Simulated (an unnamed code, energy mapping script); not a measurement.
**CrTe in the zinc-blende structure: exchange couplings from total energies**

How strongly do the moments of CrTe in the zinc-blende structure couple under PBE0? The plan is to run several orders and fit a Heisenberg model.

Main program and level: unnamed code; PBE0; plane waves, collinear spin, no spin–orbit coupling.

## Step 1: Starting point

Symmetry: F-43m, No. 216, cubic system. The conventional cell has a = 6.347 Å, b = 6.347 Å, c = 6.347 Å, α = 90.00°, β = 90.00°, γ = 90.00°. Cr has 4 Te at 2.75 Å nearest. Te has 4 Cr at 2.75 Å nearest. zincblende prototype, lattice guessed from radii. Farther neighbours and most contacts between anions are not listed.

As a file:

```cif
data_structure
_symmetry_space_group_name_H-M 'P 1'
_symmetry_Int_Tables_number 1
_cell_length_a 4.4882
_cell_length_b 4.4882
_cell_length_c 4.4882
_cell_angle_alpha 60.000
_cell_angle_beta 60.000
_cell_angle_gamma 60.000
_cell_volume 63.93
loop_
_atom_site_label
_atom_site_type_symbol
_atom_site_fract_x
_atom_site_fract_y
_atom_site_fract_z
_atom_site_occupancy
Cr1 Cr 0.00000 0.00000 0.00000 1
Te2 Te 0.25000 0.25000 0.25000 1
```

This cell was built for the study (zincblende prototype, lattice guessed from radii), not taken from an experiment; the compound need not form in this structure.

The cell was relaxed beforehand in the unnamed code under PBE with U = 2.8 eV on Cr d, ortho-atomic projectors, from parallel moments.

Exact exchange localises the open shell without a U to choose, and it is dear.

## Step 2: Parallel start in cell A (4 atoms)

Each cell gets its own parallel run on the same mesh, so that most of the mesh error cancels in the differences.

Input file input.yaml:

```yaml
crystal:
  lattice:
    - [0.0, -3.173620314, -3.173620314]
    - [-3.173620314, 0.0, -3.173620314]
    - [3.173620314, 3.173620314, -6.347240628]
  atoms:
    - { symbol: Cr, position: [0.5, 0.5, 0.5], spin: 3.0 }
    - { symbol: Cr, position: [0.0, 0.0, 0.0], spin: 3.0 }
    - { symbol: Te, position: [0.125, 0.125, 0.625] }
    - { symbol: Te, position: [0.625, 0.625, 0.125] }
magnetization:
  spin_polarized: true
kpoints:
  mp_grid: { grid: [6, 6, 6] }
hamiltonian:
  xc: pbe0
scf:
  occupations: { method: fermi_dirac, width: 0.05 }
output:
  eigenvalues: true
```

Launch:

```console
dft run input.yaml --threads 4 --pin off --max-ram 8192MiB --backend cpu --events-out ev --progress --plain --runs-dir out
```

Numbers of over 12 decimals in the logs are rounded to 6 here.

Output:

```text
Engine: dft, aarch64-unknown-linux-gnu
Pseudopotentials: kind: paw
Pseudopotential: Cr, paw, valence charge 14, recommended cutoff 420 eV (normal), Cr.paw
Pseudopotential: Te, paw, valence charge 16, recommended cutoff 420 eV (normal), Te.paw
Functional definition: PBE0
  parameter a = 0.25
  parameter kappa = 0.804
  parameter beta = 0.066725
  exchange = (1 - a)*pbe_x(kappa = kappa, mu = beta*pi^2/3) + a*exact_x
  correlation = pbe_c(beta = beta)
Crystal: 4 atoms, lattice volume = 127.857 Å³
Basis set: ecut = 420 eV, 2467 PW (Γ)
Bands: 40, of which v1, the nominal top of the filled ones, is band 30 counted from 1 (29 counted from 0)
Symmetry: 12 space group operations
Space group: F-43m (ITA 216), of the structure as read, at distance tolerance 5.0e-5 Å
Magnetic group: BNS 216.74 (UNI 1576), of the structure as read, at distance tolerance 5.0e-5 Å
k-points: 32 of 216 (time reversal used)
Non-local potential: Cr, projectors of the file, l = 0: 3, l = 1: 2, l = 2: 3, l = 3: 1
Non-local potential: Te, projectors of the file, l = 0: 2, l = 1: 2, l = 2: 2, l = 3: 2
PAW form: soft (Blöchl's): semilocal exchange-correlation on the pseudo side does not see the compensation charge
PAW frozen core: Cr, regenerated for the run's functional, and the local potential with it (the file was generated under x = pbe(κ = 0.804, μ = 0.219515), c = pbe(β = 0.066725))
PAW frozen core: Te, regenerated for the run's functional, and the local potential with it (the file was generated under x = pbe(κ = 0.804, μ = 0.219515), c = pbe(β = 0.066725))
PAW one-centre angular grid: Cr, 590 points (default); XC on 64 Gauss nodes
PAW one-centre angular grid: Te, 590 points (default); XC on 64 Gauss nodes
Initial density: superposition of atomic densities (chi_scale 0.1, normalization cell)
Starting moments: Σ|m| = 6 μB on 2 of 4 sites
Initial wavefunctions: pseudopotential atomic-orbital guess
Functional: x = pbe(κ = 0.804, μ = 0.219515), c = pbe(β = 0.066725), warm-up for x = 0.75 pbe(κ = 0.804, μ = 0.219515) + 0.25 exact, c = pbe(β = 0.066725)
iter 1 solved again at ethr=1.26e-2 eV; its pass at ethr=1.00e-1 eV (dr2=7.58e0 eV) is discarded
SCF iter   1: F=—  HF=-20715.164409 eV  |F-HF|=—  |Δ(HF+E_count)|=         —  Δρ=3.87e-2 (↑3.58e-2 ↓3.87e-2)  dr2=7.86e0  dr2_m=3.03e-1  M=7.734 μB ∫|m|=7.839 μB  β_m=1.00  ethr=1.26e-2  ⟨swp⟩=3.5  Hψ=12445  notcnv=0
preconditioner: auto → Kerker (q_TF=auto, 2.405 Å⁻¹)  [metal: Δε(μ)=0.022 eV  Ē_g=6.758 eV  σ=0.050 eV  W_gap=0.11  n_scr=28 (ndim 8)  ℏωp=16.1 eV  f_vac=0.050  D(μ)=5.93/eV (n_scr^D=48)]
spin=Collinear: Kerker preconditioning applied to the charge; magnetization (m = ρ↑ − ρ↓) channel mixes plain (no charge-response kernel on spin).
SCF iter   2: F=—  HF=-20714.774766 eV  |F-HF|=—  |Δ(HF+E_count)|=   3.90e-1  Δρ=2.35e-2 (↑1.06e-2 ↓2.35e-2)  dr2=1.19e0  dr2_m=2.17e-1  M=8.000 μB ∫|m|=8.447 μB  β_m=1.00  ethr=1.26e-2  ⟨swp⟩=3.4  Hψ=5672  notcnv=0  defer=2
SCF iter   3: F=—  HF=-20714.594268 eV  |F-HF|=—  |Δ(HF+E_count)|=   1.80e-1  Δρ=1.17e-2 (↑1.17e-2 ↓7.67e-3)  dr2=1.93e-1  dr2_m=5.16e-2  M=8.000 μB ∫|m|=8.683 μB  β_m=1.00  ethr=1.99e-3  ⟨swp⟩=4.6  Hψ=6437  notcnv=0  defer=9
SCF iter   4: F=—  HF=-20714.647249 eV  |F-HF|=—  |Δ(HF+E_count)|=   5.30e-2  Δρ=7.69e-3 (↑7.69e-3 ↓3.05e-3)  dr2=1.38e-1  dr2_m=7.98e-3  M=8.000 μB ∫|m|=8.694 μB  β_m=0.30  ethr=3.21e-4  ⟨swp⟩=4.4  Hψ=7539  notcnv=0  defer=3
SCF iter   5: F=—  HF=-20714.714429 eV  |F-HF|=—  |Δ(HF+E_count)|=   6.72e-2  Δρ=3.56e-3 (↑3.56e-3 ↓9.55e-4)  dr2=3.14e-2  dr2_m=3.58e-3  M=8.000 μB ∫|m|=8.780 μB  β_m=1.00  ethr=2.30e-4  ⟨swp⟩=4.1  Hψ=6628  notcnv=0
iter 6 solved again at ethr=3.31e-6 eV; its pass at ethr=5.24e-5 eV (dr2=1.99e-3 eV) is discarded
SCF iter   6: F=—  HF=-20714.750141 eV  |F-HF|=—  |Δ(HF+E_count)|=   3.57e-2  Δρ=4.79e-4 (↑4.79e-4 ↓3.82e-4)  dr2=1.82e-3  dr2_m=4.91e-5  M=8.000 μB ∫|m|=8.784 μB  β_m=1.00  ethr=3.31e-6  ⟨swp⟩=3.2  Hψ=10549  notcnv=0
SCF iter   7: F=—  HF=-20714.778077 eV  |F-HF|=—  |Δ(HF+E_count)|=   2.79e-2  Δρ=8.79e-4 (↑8.79e-4 ↓5.99e-4)  dr2=2.98e-3  dr2_m=4.78e-5  M=8.000 μB ∫|m|=8.785 μB  β_m=0.30  ethr=3.04e-6  ⟨swp⟩=3.0  Hψ=5353  notcnv=0
Mixer restart at iter 7: flushing history
spin-set hold released at iteration 7 (site moments contracting): the magnetisation degrees of freedom join the quasi-Newton model from the next iteration; the mixer history was flushed
[...]
SCF 1 converged in 17 iterations: F = -20714.807224 eV  dr2 = 3.95e-10
  greatest PAW one-centre occupation: 1.000 electrons in one spin orbital (limit 2), on the Cr atom at site 1 (counted from 0), in its partial waves of l = 0
Initial density: handed on by an earlier stage of this run
Starting moments: Σ|m| = 6 μB on 2 of 4 sites; this step starts from the density that it was given
Initial wavefunctions: those handed on with the density
Functional: x = 0.75 pbe(κ = 0.804, μ = 0.219515) + 0.25 exact, c = pbe(β = 0.066725)
Frozen-core exchange: fock
[...]
preconditioner: auto → Kerker (q_TF=auto, 2.405 Å⁻¹)  [metal: Δε(μ)=0.081 eV  Ē_g=9.395 eV  σ=0.050 eV  W_gap=0.38  n_scr=28 (ndim 8)  ℏωp=16.1 eV  f_vac=0.106  D(μ)=0.74/eV (n_scr^D=2)]
[...]
Frozen-core exchange: fock
[...]
preconditioner: auto → none  [insulator: Δε(μ)=0.272 eV  Ē_g=9.555 eV  σ=0.050 eV  W_gap=0.87  n_scr=28 (ndim 8)  ℏωp=16.1 eV  f_vac=0.108  D(μ)=0.23/eV (n_scr^D=0)]
[...]
SCF 7 converged in 3 iterations: F = -20721.748517 eV  dr2 = 4.06e-8
hybrid outer 1: dexx = +4.997e-5 eV, tail = 9.48e-8 eV
Frozen-core exchange: fock
[...]
preconditioner: auto → none  [insulator: Δε(μ)=0.241 eV  Ē_g=9.555 eV  σ=0.050 eV  W_gap=0.83  n_scr=28 (ndim 8)  ℏωp=16.1 eV  f_vac=0.108  D(μ)=0.26/eV (n_scr^D=0)]
[...]
SCF 8 converged in 2 iterations: F = -20721.748518 eV  dr2 = 1.66e-8
hybrid outer 2: dexx = +7.435e-8 eV, tail = 5.21e-8 eV, Δε = 8.54e-4 eV (about 4.26e-4 eV left of the loop's levels)
exact exchange: an outer loop of this run ended on a state whose frontier levels can be filled otherwise, and a further loop was made from that state with electrons moved between them. It converged no lower than the two loops' stops tell apart, in 5 SCF iterations, so its state is not used
Frozen-core exchange: fock
iter 1 solved again at ethr=1.02e-7 eV; its pass at ethr=1.00e-1 eV (dr2=6.14e-5 eV) is discarded
SCF iter   1: F=—  HF=-20721.747760 eV  |F-HF|=—  |Δ(HF+E_count)|=         —  Δρ=3.16e-4 (↑3.16e-4 ↓8.59e-7)  dr2=1.15e-4  dr2_m=2.92e-5  M=8.000 μB ∫|m|=9.461 μB  β_m=0.30  ethr=1.02e-7  ⟨swp⟩=4.2  Hψ=8494  notcnv=0
preconditioner: auto → none  [insulator: Δε(μ)=0.235 eV  Ē_g=9.555 eV  σ=0.050 eV  W_gap=0.81  n_scr=28 (ndim 8)  ℏωp=16.1 eV  f_vac=0.108  D(μ)=0.28/eV (n_scr^D=0)]
SCF iter   2: F=—  HF=-20721.747904 eV  |F-HF|=—  |Δ(HF+E_count)|=   1.44e-4  Δρ=2.56e-4 (↑2.56e-4 ↓1.65e-5)  dr2=4.37e-5  dr2_m=2.03e-5  M=8.000 μB ∫|m|=9.461 μB  β_m=0.55  ethr=1.02e-7  ⟨swp⟩=2.7  Hψ=4804  notcnv=0  defer=2
SCF iter   3: F=—  HF=-20721.747966 eV  |F-HF|=—  |Δ(HF+E_count)|=   6.19e-5  Δρ=1.12e-4 (↑1.12e-4 ↓2.77e-5)  dr2=1.18e-5  dr2_m=3.94e-6  M=8.000 μB ∫|m|=9.461 μB  β_m=0.56  ethr=5.03e-8  ⟨swp⟩=3.5  Hψ=5773  notcnv=0  defer=2
iter 4 solved again at ethr=1.44e-9 eV; its pass at ethr=1.79e-8 eV (dr2=8.62e-7 eV) is discarded
SCF iter   4: F=—  HF=-20721.747964 eV  |F-HF|=—  |Δ(HF+E_count)|=   1.79e-6  Δρ=3.02e-5 (↑3.02e-5 ↓1.63e-5)  dr2=1.62e-6  dr2_m=4.02e-7  M=8.000 μB ∫|m|=9.461 μB  β_m=0.63  ethr=1.44e-9  ⟨swp⟩=3.2  Hψ=10736  notcnv=0  defer=10
SCF iter   5: F=—  HF=-20721.747966 eV  |F-HF|=—  |Δ(HF+E_count)|=   1.94e-6  Δρ=1.65e-5 (↑1.65e-5 ↓5.42e-6)  dr2=4.73e-7  dr2_m=8.07e-8  M=8.000 μB ∫|m|=9.461 μB  β_m=0.71  ethr=1.44e-9  ⟨swp⟩=3.4  Hψ=5188  notcnv=0  defer=8
SCF iter   6: F=-20721.747966 eV  HF=-20721.747966 eV  |F-HF|=1.07e-7  |Δ(HF+E_count)|=   2.40e-7  Δρ=7.91e-6 (↑7.91e-6 ↓1.45e-6)  dr2=1.41e-7  dr2_m=1.58e-8  M=8.000 μB ∫|m|=9.461 μB  ethr=6.57e-10  ⟨swp⟩=3.9  Hψ=6186  notcnv=0  defer=6
SCF 9 stopped early in 6 iterations: F = -20721.747966 eV  dr2 = 1.41e-7
hybrid outer 1: dexx = +4.650e-4 eV, tail = 8.82e-7 eV
Frozen-core exchange: fock
SCF iter   1: F=—  HF=-20721.747970 eV  |F-HF|=—  |Δ(HF+E_count)|=         —  Δρ=2.38e-6 (↑2.38e-6 ↓6.26e-7)  dr2=1.14e-8  dr2_m=1.89e-9  M=8.000 μB ∫|m|=9.461 μB  β_m=0.30  ethr=7.35e-9  ⟨swp⟩=5.7  Hψ=6468  notcnv=0
preconditioner: auto → none  [insulator: Δε(μ)=0.181 eV  Ē_g=9.554 eV  σ=0.050 eV  W_gap=0.71  n_scr=28 (ndim 8)  ℏωp=16.1 eV  f_vac=0.107  D(μ)=0.36/eV (n_scr^D=0)]
SCF iter   2: F=-20721.747970 eV  HF=-20721.747970 eV  |F-HF|=5.55e-9  |Δ(HF+E_count)|=   2.46e-8  Δρ=2.44e-6 (↑2.44e-6 ↓6.34e-7)  dr2=1.05e-8  dr2_m=2.02e-9  M=8.000 μB ∫|m|=9.461 μB  ethr=7.85e-12  ⟨swp⟩=4.5  Hψ=6584  notcnv=0  defer=9
SCF 10 converged in 2 iterations: F = -20721.747970 eV  dr2 = 1.05e-8
hybrid outer 2: dexx = +4.127e-8 eV, tail = 3.00e-8 eV, Δε = 6.10e-4 eV (about 1.79e-4 eV left of the loop's levels)
exact exchange: an outer loop of this run ended on a state whose frontier levels can be filled otherwise, and a further loop was made from that state with electrons moved between them. It converged no lower than the two loops' stops tell apart, in 8 SCF iterations, so its state is not used
this state was not tested for a lower state beside it, because the functional holds exact exchange (a hybrid, or Hartree-Fock), whose exchange loop this test does not read (fock_operator); the stability check (scf.self_checks: high) cannot read this state: a pseudopotential is PAW: the check reads norm-conserving sets alone
hybrid SCF converged: 5 outer / 30 inner (+17 warm-up), last move |dexx| = 6.28e-9 eV, tail = 1.02e-8 eV
Magnetization: 8.0000 μB (34.0000 up, 26.0000 down)
Absolute magnetization: 9.4737 μB (∫|ρ↑−ρ↓|, with the PAW one-centre terms)
Spin contamination: 0.5334 ħ² per cell (⟨S²⟩ above its minimum at these occupations)
Per-site moments (μB) at R_I (Å): [(3.881443, 1.133730), (3.881443, 1.133730), (-0.259392, 1.133730), (-0.259392, 1.133730)]
Free energy (F): -20721.748518 eV
Frozen-core exchange: fock
Harris-Foulkes:  -20721.748518 eV  (|F-HF|=5.82e-10)
Internal energy: -20721.745674 eV  (E = F + TS)
E sigma→0 (E₀):  -20721.747096 eV
Entropy (-TS):   -0.002844 eV (-0.711 meV/atom)
Fermi energy:    6.601838 eV
--- Per-component energies (eV) ---
  E_band       = -1341.805759
  E_kinetic    = 1044.053753
  E_local      = -7130.439601  (includes V_loc(G=0)·N_el)
  E_nonlocal   = -447.120996
  E_hartree    = 3589.097558
  E_xc         = -401.523235
  E_vxc        = -428.264828  (∫ρ·V_xc dr)
  E_exx        = -228.908116  (= α·E_x^exact, valence–valence)
  E_paw        = -11629.689073  (= ΣΔE_a)
  E_vpaw       = -1100.413304  (= ΣTr[D̂ρ^β])
  E_aug_tail   = 0.000363  (compensation charges beyond the density's cutoff)
  E_ewald      = -5516.497575
  E_core_change = -0.718752  (= ΣΔE_core)
  E_smearing   = -0.002844  (= −TS)
  E_closure    = 0.000000  (closes the sum)
  Σ components = -20721.748518   (vs F -20721.748518, Δ=0.00e0)
--- Band table (eV; the first three rows and the last of 64) ---
  k-point 0 ↑: bands = [... 26 lower, 3.9159, 3.9159, 4.0971, 4.0971, 4.6549, 7.5520, 7.5520, 9.0573, ... 6 higher]
  k-point 1 ↑: bands = [... 26 lower, 3.9149, 3.9149, 4.0675, 4.0675, 4.8139, 7.6562, 7.6562, 8.3704, ... 6 higher]
  k-point 2 ↑: bands = [... 26 lower, 3.9198, 3.9198, 4.0026, 4.0026, 5.2928, 7.3597, 7.9262, 7.9262, ... 6 higher]
  k-point 31 ↓: bands = [... 26 lower, 9.9330, 9.9330, 10.8470, 10.8470, 11.2265, 11.2265, 12.0692, 12.0692, ... 6 higher]
```

It took 11 min on 4 threads of Arm Neoverse V1, shared host; peak memory 5.9 GiB; 41 min of CPU time.

In the SCF lines HF is the Harris–Foulkes energy and dr2 the Hartree energy of the density residual, in eV; the loop may stop once dr2 is under the threshold and the program's other checks hold. Hψ counts applications of the Hamiltonian.

Spin moment in the sphere by atom:

```csv
atom,spin moment in the sphere (μB)
Cr1,3.88
Cr2,3.88
Te3,-0.26
Te4,-0.26
```

The run ends ferromagnetic.

## Step 3: Order 2: compensated +−, cell A of 4 atoms

This order reverses 6 of the 12 neighbours at 4.49 Å and 6 of the 6 neighbours at 6.35 Å, counted for an average magnetic atom.

input.yaml, as its differences from that of step 2:

```diff
@@ -7,3 +7,3 @@
     - { symbol: Cr, position: [0.5, 0.5, 0.5], spin: 3.0 }
-    - { symbol: Cr, position: [0.0, 0.0, 0.0], spin: 3.0 }
+    - { symbol: Cr, position: [0.0, 0.0, 0.0], spin: -3.0 }
     - { symbol: Te, position: [0.125, 0.125, 0.625] }
```

Output:

```text
[...]
Crystal: 4 atoms, lattice volume = 127.857 Å³
Basis set: ecut = 420 eV, 2467 PW (Γ)
Bands: 40, of which v1, the nominal top of the filled ones, is band 30 counted from 1 (29 counted from 0)
Symmetry: 6 space group operations
[...]
k-points: 32 of 216 (time reversal used)
[...]
Starting moments: Σ|m| = 6 μB on 2 of 4 sites
Starting magnetic order: antiferromagnet; a translation exchanges its spin sublattices: spin-degenerate at every k-point
[...]
the translation (0.5, 0.5, 0.5) carries every atom to within crystal.symmetry.tolerance of an atom of its element with the starting moment reversed, but both spin channels are solved: under a hybrid functional one channel is solved only on norm-conserving pseudopotentials (hamiltonian.pseudopotentials.kind)
[...]
SCF iter  14: F=—  HF=-20714.498906 eV  |F-HF|=—  |Δ(HF+E_count)|=   2.72e-4  Δρ=5.77e-5 (↑4.51e-5 ↓5.77e-5)  dr2=1.16e-6  dr2_m=2.93e-6  M=-0.001 μB ∫|m|=8.320 μB  β_m=0.30  ethr=1.92e-9  ⟨swp⟩=3.0  Hψ=9476  notcnv=0  defer=1
[...]
spin-set hold released at iteration 14 (settled: charge residual and site-moment steps within their bounds): the magnetisation degrees of freedom join the quasi-Newton model from the next iteration; the mixer history was flushed
SCF iter  15: F=—  HF=-20714.499043 eV  |F-HF|=—  |Δ(HF+E_count)|=   1.37e-4  Δρ=7.17e-5 (↑7.17e-5 ↓4.65e-5)  dr2=2.04e-6  dr2_m=3.91e-6  M=0.000 μB ∫|m|=8.321 μB  β_m=0.65  ethr=1.92e-9  ⟨swp⟩=3.8  Hψ=5752  notcnv=0  defer=1
[...]
SCF iter  22: F=-20714.499181 eV  HF=-20714.499181 eV  |F-HF|=6.91e-11  |Δ(HF+E_count)|=   1.87e-9  Δρ=2.40e-7 (↑2.40e-7 ↓1.85e-7)  dr2=1.95e-10  dr2_m=1.93e-11  M=-0.000 μB ∫|m|=8.324 μB  ethr=2.79e-12  ⟨swp⟩=3.3  Hψ=5909  notcnv=0
SCF 1 converged in 22 iterations: F = -20714.499181 eV  dr2 = 1.95e-10
[...]
Frozen-core exchange: fock
[...]
SCF 2 converged in 9 iterations: F = -20721.124036 eV  dr2 = 9.24e-8
[...]
hybrid outer 1: dexx = +1.125e-1 eV, tail = 1.10e-1 eV
Frozen-core exchange: fock
[...]
SCF 3 converged in 8 iterations: F = -20721.272515 eV  dr2 = 4.45e-8
[...]
Frozen-core exchange: fock
[...]
SCF 4 converged in 7 iterations: F = -20721.298692 eV  dr2 = 5.62e-8
[...]
Frozen-core exchange: fock
[...]
SCF 5 converged in 7 iterations: F = -20721.311022 eV  dr2 = 3.99e-8
hybrid outer 4: dexx = +7.586e-3 eV, tail = inf eV, Δε = 3.13e-1 eV (about 6.45e-1 eV left of the loop's levels)
Frozen-core exchange: fock
[...]
SCF 6 converged in 7 iterations: F = -20721.324062 eV  dr2 = 1.73e-8
[...]
Frozen-core exchange: fock
[...]
SCF 7 converged in 7 iterations: F = -20721.330355 eV  dr2 = 3.88e-8
hybrid outer 6: dexx = +4.508e-3 eV, tail = inf eV, first dr2_mag = 1.65e-4 eV (risen), Δε = 1.23e-1 eV (about 3.74e-1 eV left of the loop's levels)
Frozen-core exchange: fock
[...]
SCF 8 converged in 6 iterations: F = -20721.340678 eV  dr2 = 4.98e-8
[...]
Frozen-core exchange: fock
[...]
SCF 9 converged in 6 iterations: F = -20721.352582 eV  dr2 = 7.32e-9
[...]
Frozen-core exchange: fock
[...]
SCF 10 converged in 4 iterations: F = -20721.357135 eV  dr2 = 5.99e-8
[...]
Frozen-core exchange: fock
[...]
SCF 11 converged in 5 iterations: F = -20721.358345 eV  dr2 = 8.48e-8
[...]
Frozen-core exchange: fock
[...]
SCF 12 stopped early in 3 iterations: F = -20721.359431 eV  dr2 = 4.52e-5
[...]
Frozen-core exchange: fock
[...]
SCF 13 converged in 24 iterations: F = -20721.359829 eV  dr2 = 3.47e-8
[...]
Frozen-core exchange: fock
[...]
SCF 14 converged in 6 iterations: F = -20721.359822 eV  dr2 = 2.22e-9
[...]
at 8 of the mixer's solves, all of them in the SCFs whose states led to this one, it left a direction of its history that read negative out of its fit and stepped the other way along it
[...]
Magnetization: 0.0416 μB (30.0208 up, 29.9792 down)
Absolute magnetization: 9.0415 μB (∫|ρ↑−ρ↓|, with the PAW one-centre terms)
[...]
Per-site moments (μB) at R_I (Å): [(3.804476, 1.133730), (-3.786626, 1.133730), (-0.174234, 1.133730), (0.180473, 1.133730)]
Free energy (F): -20721.359822 eV
Frozen-core exchange: fock
[...]
Internal energy: -20721.353075 eV  (E = F + TS)
E sigma→0 (E₀):  -20721.356449 eV
Entropy (-TS):   -0.006747 eV (-1.687 meV/atom)
Fermi energy:    6.478612 eV
[...]
--- Band table (eV; the first three rows and the last of 64) ---
  k-point 0 ↑: bands = [... 26 lower, 4.5115, 4.5115, 6.1680, 8.4665, 8.4665, 9.7144, 10.9472, 11.0509, ... 6 higher]
  k-point 1 ↑: bands = [... 26 lower, 4.4998, 4.4998, 5.9710, 8.4582, 8.4582, 9.9612, 11.0041, 11.0793, ... 6 higher]
  k-point 2 ↑: bands = [... 26 lower, 4.4759, 4.4759, 5.6228, 8.4422, 8.4422, 10.4000, 11.1356, 11.1356, ... 6 higher]
  k-point 31 ↓: bands = [... 26 lower, 3.9004, 4.5221, 4.8941, 5.4622, 5.6257, 10.0224, 10.5617, 11.1135, ... 6 higher]
```

It took 14 min on 4 threads; peak memory 5.8 GiB; 55 min of CPU time.

Spin moment in the sphere by atom:

```csv
atom,spin moment in the sphere (μB)
Cr1,3.80
Cr2,-3.79
Te3,-0.17
Te4,0.18
```

The run ends antiferromagnetic, 195.32 meV a magnetic atom above the parallel order of its cell (energies taken at zero occupation width, not the printed F).

[end of part 1 of 2]

[Logs and program files are shortened in this print: banners, set-up blocks, solver, clock and traceback lines can be left out without a mark of their own.]

[Logs are printed without paths, hosts, clocks, repeated set-up lines and the standing remarks that a program may print on its own settings, such as how far it seeks lower states.]

[Hosts, paths, dates, database ids (printed as entryN), source tags and the programs' standing remarks are cut or masked in the printed files.]

[Where a cell is said to come from a database of computed structures, the database is the Materials Project.]
